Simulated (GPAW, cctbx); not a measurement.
# TlAg3Au2: deformation density and structure factors from DFT

Aim: compute the bonding part of the density of TlAg3Au2, find which reflections carry it, and see how it biases an ordinary refinement.

The cell comes from substitution in a known structure type and wasn't matched to any measured phase. All numbers below are calculated.

### 1. Find the equilibrium geometry

The density hangs on the geometry, so cell and atoms are relaxed first, with the symmetry held. The cutoff is set higher than for the density because stress converges slowly with plane waves.

Settings: GPAW 26.7.0, PBE, 570 eV, 5×4×4 k-points (along the axes of the calculation cell), Fermi–Dirac width 0.1 eV, BFGS to 0.03 eV/Å.

```text
cell
1.0
     0.000000000    0.000000000    4.171000000
     5.206000000    0.000000000    0.000000000
    -2.603000000    4.508528252    0.000000000
Tl Au Ag
1 2 3
Direct
0.000000000 0.000000000 0.000000000
0.000000000 0.666666667 0.333333333
0.000000000 0.333333333 0.666666667
0.500000000 0.000000000 0.500000000
0.500000000 0.500000000 0.500000000
0.500000000 0.500000000 0.000000000
```

```console
$ OMP_NUM_THREADS=1 mpirun -n 4 gpaw python run.py > gpaw.log
```

```text
BFGS:    0      -13.730542        5.883898
BFGS:    1      -14.656502        4.823669
BFGS:    2      -15.899179        3.187021
BFGS:    3      -16.693266        1.843459
...
BFGS:   10      -17.252784        0.105893
BFGS:   11      -17.254189        0.055000
BFGS:   12      -17.254618        0.012947
cell  4.6242 5.7135 5.7135  120.00 90.00 90.00
volume 130.729 A^3, largest force 0.000 eV/A, largest stress 0.10 GPa
```

The cell moved far, while the k-mesh and basis were chosen for the start, so the final shape may be somewhat biased.

After 12 steps the volume has changed by +33.5 % and the energy by -3.524 eV; the largest stress left is 0.10 GPa. It took 2.2 min on 4 cores of Intel(R) Xeon(R) Platinum 8488C (Sapphire Rapids) (shared host), peak memory 1.3 GiB.

Relaxed structure: P6/mmm (no. 191), a = 5.7135 Å, b = 5.7135 Å, c = 4.6242 Å, α = 90.00°, β = 90.00°, γ = 120.00°.

```
atom  mult.    x    y    z
 Tl1      1    0    0    0
 Au1      2  2/3  1/3    0
 Ag1      3    0  1/2  1/2
```

### 2. The all-electron density

X-rays see the whole electron density, so the PAW density is rebuilt with its core regions. Subtracting spherical free atoms from the same code cancels the cores and leaves the deformation density Δρ, the part due to bonding.

Settings: PBE, 450 eV, 5×5×5 k-points, Fermi–Dirac width 0.1 eV; primitive cell of 6 atoms.

```console
$ OMP_NUM_THREADS=1 mpirun -n 4 gpaw python run.py > gpaw.log
```

```text
|iter:   1|       0s |  -18.353526 | -0.30 |       |
|iter:   2|       1s |  -18.091149 | -2.15 | -1.30 |
|iter:   3|       2s |  -17.185356 | -1.48 | -1.34 |
...
|iter:   8|       7s |  -17.141145c| -6.25 | -3.88 |
|iter:   9|       8s |  -17.141143c| -7.07 | -4.43c|
|iter:  10|       8s |  -17.141143c| -7.47c| -5.15c|
```

```text
grid (48, 56, 56)  electrons 380.000  moved by bonding 1.228 e
deformation density beyond 0.5 A of the nuclei: max 0.044, min -0.122 e/A^3
atom        x       y       z   Voronoi charge  moment
Tl1    0.0000  0.0000  0.0000      0.112       0.00
Au2    0.0000  0.6667  0.3333     -0.051       0.00
Au3    0.0000  0.3333  0.6667     -0.051       0.00
Ag4    0.5000  0.0000  0.5000     -0.003       0.00
Ag5    0.5000  0.5000  0.5000     -0.003       0.00
Ag6    0.5000  0.5000  0.0000     -0.003       0.00
mean inner potential of superposed free atoms 21.751 V
total magnetic moment 0.000 muB
```

Deformation density in a plane through the shortest contact of the Au atom at the origin, in 0.01 e/Å³ (clipped at ±99); x from -1.6 to 4.4 Å, y from 2.4 down to -2.4 Å:

```text
 -8   .   .  -6  -3   3   1  -7   .   .  -9  -4   3   4   3   2
 -3  -7  -9  -5   1   2   2  -1  -5 -10  -6   1   4   4   3   3
  3   1   1   3   3   2   2   1   0   0   3   4   4   4   3   3
  4   4   4   3   2   2   2   2   2   3   3   3   3   3   4   4
  4   4   1  -5  -6  -2   0   2   2   1  -5  -8  -5   1   4   4
  4   3  -5  -7   .  -7  -3   3   2  -5  -6   .  -3  -6   3   4
  3   2  -8   .   .   .  -7   3   3  -7   .   .   .  -7   3   3
  2   1  -3  -8   .  -8  -5   3   3  -5  -4   .  -6  -5   2   3
  1   1   1  -2  -6  -5   1   4   4   1  -5  -8  -5   0   2   2
  0   1   2   1   1   2   4   4   4   3   3   2   3   3   2   2
 -1   0   1   1   2   3   3   3   3   4   4   4   3   1   0   1
  0  -2   0   0   1   2   2   3   3   4   4   2  -6 -10  -5  -2
  .  -1  -1   0   0   1   1   2   3   3   4  -3  -9   .   .  -8
```

Atoms in or within 0.15 Å of the plane: Au (0.0, 0.0), Ag (2.8, 0.0) Å. Dots mark points within about 0.45 Å of a nucleus; large values next to them are atomic features.

Au gains most (-0.05 e) and Tl loses most (+0.11 e), as electronegativity suggests. Along the shortest contact from the Au atom at the map's origin, Au–Ag at 2.84 Å, Δρ is +0.04 e/Å³ at the midpoint: little piles up between the atoms, as is usual in a metallic crystal, which this run finds. At the midpoints of other shortest contacts it is +0.03 (Ag–Ag, 2.86 Å), +0.02 (Au–Au, 3.30 Å) and +0.01 (Tl–Au, 3.30 Å) e/Å³. Point values carry grid noise of about 0.01 e/Å³. The run needed 10 iterations, 18 s.

### 3. From the density to structure factors

The Fourier components of Δρ, added to those of the free atoms, give the static X-ray structure factors; the Mott–Bethe relation turns them into the Fourier components V of the potential that fast electrons feel.

```text
static structure factors of the conventional cell: F in electrons, V (Mott-Bethe) in volts
   h  k  l      d  |F| table  |F| free   |F| DFT   change   |V| free  |V| DFT  change %
   1  0  0  4.9480    42.310    42.280    42.324    0.045     2.335    2.297     -1.6
   0  0  1  4.6242    94.779    94.649    94.748    0.099     2.512    2.438     -3.0
   1  0  1  3.3785    42.807    42.796    42.818    0.022     2.483    2.474     -0.4
   1  1  0  2.8567   169.865   169.819   169.641   -0.179     6.347    6.398      0.8
   2  0  0  2.4740   115.657   115.447   115.182   -0.265     5.913    5.970      1.0
   1  1  1  2.4304   239.756   239.576   239.093   -0.483     9.614    9.714      1.0
   0  0  2  2.3121   310.901   310.574   309.955   -0.619    13.013   13.129      0.9
   2  0  1  2.1814   107.633   107.415   106.961   -0.454     5.270    5.346      1.4
   1  0  2  2.0947    34.262    34.184    33.951   -0.233     1.664    1.700      2.2
   2  1  0  1.8702    32.626    32.552    32.361   -0.191     1.527    1.550      1.5
   1  1  2  1.7972   151.107   150.994   150.917   -0.078     4.644    4.653      0.2
   2  1  1  1.7338    34.596    34.587    34.630    0.043     1.519    1.514     -0.3
   2  0  2  1.6892    99.441    99.367    99.347   -0.021     4.365    4.367      0.0
   3  0  0  1.6493   146.853   146.713   146.694   -0.018     4.319    4.321      0.0
```

The largest X-ray change is -0.62 e on 002, 0.2 % of |F|. For electrons V goes as (Z − F)/g², so a change of F counts against Z − F, which is small at low angle and wherever the atoms' terms cancel: |V| of 001 moves by -3.0 % (2.51 to 2.44 V) against +0.1 % in |F|. The tabulated Hartree–Fock atoms differ from the free DFT atoms by up to 0.33 e, so the choice of reference atom matters too.

### 4. Which functional?

The same geometry is run with other functionals, to see whether the bonding signal is larger than the spread between approximations. Free atoms are LDA for LDA and PBE otherwise; meta-GGAs and hybrids keep PBE cores. Any other changed setting is in the row's label.

| run | ΔF 002 (e) | ΔF 111 (e) | ΔF 201 (e) | q(Au) (e) | moved (e) | time |
| --- | --- | --- | --- | --- | --- | --- |
| PBE | -0.619 | -0.483 | -0.454 | -0.051 | 1.228 | 18 s |
| LDA | -0.639 | -0.498 | -0.468 | -0.048 | 1.237 | 22 s |
| r2SCAN | -0.472 | -0.379 | -0.368 | -0.071 | 1.066 | 38 s |

At the base's settings ΔF(002) spans -0.639 to -0.472 e, a spread of 27 % of the PBE value; over the three listed reflections the spread is at most 27 %, so the sign holds and the size hangs on the functional. Times are from shared hosts.

### 5. What a spherical-atom refinement makes of it

Routine crystallography fits spherical atoms. To see the bias, intensities are simulated from tabulated atoms plus the DFT change ΔF, so that bonding alone can misfit (5996 reflections of the full sphere, merged to the counts below, to 0.45 Å, 1.5 % proportional noise plus counting noise, assumed isotropic U as listed, Δρ smeared by the mean U) and refined with cctbx over different ranges.

```csv
range,data,R1,GooF,U Tl1 (true 0.0027),U Au1 (true 0.0027),U Ag1 (true 0.0034),largest shift (Å),"Δρ max, min (e/Å³)"
all data,346,0.0030,0.92,0.0027,0.0027,0.0034,0.0000,"0.52, -0.68"
"low resolution, d > 0.84",67,0.0028,0.99,0.0026,0.0026,0.0034,0.0000,"0.22, -0.42"
"high order, d < 0.75",256,0.0032,0.90,0.0027,0.0027,0.0034,0.0000,"0.47, -0.44"
"occupancies free, d > 0.7",109,0.0027,0.90,0.0027,0.0027,0.0033,0.0000,"0.28, -0.52"
```

With all data GooF is 0.92, so at this noise the bonding hardly shows; the top residual peak lies 0.62 Å from Tl and 3.32 Å from Ag. No U is off by more than 3 s.u. at low resolution. Symmetry fixes every coordinate, so the shifts are zero by construction. With Tl1 held at 1 and the scale free, the other occupancies refine to Au1 0.999(0.001) and Ag1 0.997(0.001), on sites that are all full: they absorb part of the misfit, and only ratios to the fixed site mean anything.

### 6. Answer

Bonding moves 1.23 e in the primitive cell of TlAg3Au2 and changes the structure factors of the conventional cell in the table above by at most 0.62 e (002, 0.2 %), and among reflections above 2 % of the strongest by up to 0.7 % (102). The shortest bond, Au–Ag, has Δρ = +0.04 e/Å³ at its midpoint, with no localised bond charge. At the base's settings ΔF(002) spans -0.639 to -0.472 e, a spread of 27 % of the PBE value; over the three listed reflections the spread is at most 27 %, so the sign holds and the size hangs on the functional. With all data GooF is 0.92, so at this noise the bonding hardly shows. Limits: static density, frozen cores, no spin–orbit coupling.

[Outputs are excerpts: Python notices, other lines and further rows are left out; steps that failed or that the build refused (PBEsol, TPSS) are not shown.]

[Logs are printed without paths, hosts, clocks, repeated set-up lines and the standing remarks that a program may print on its own settings, such as how far it seeks lower states.]
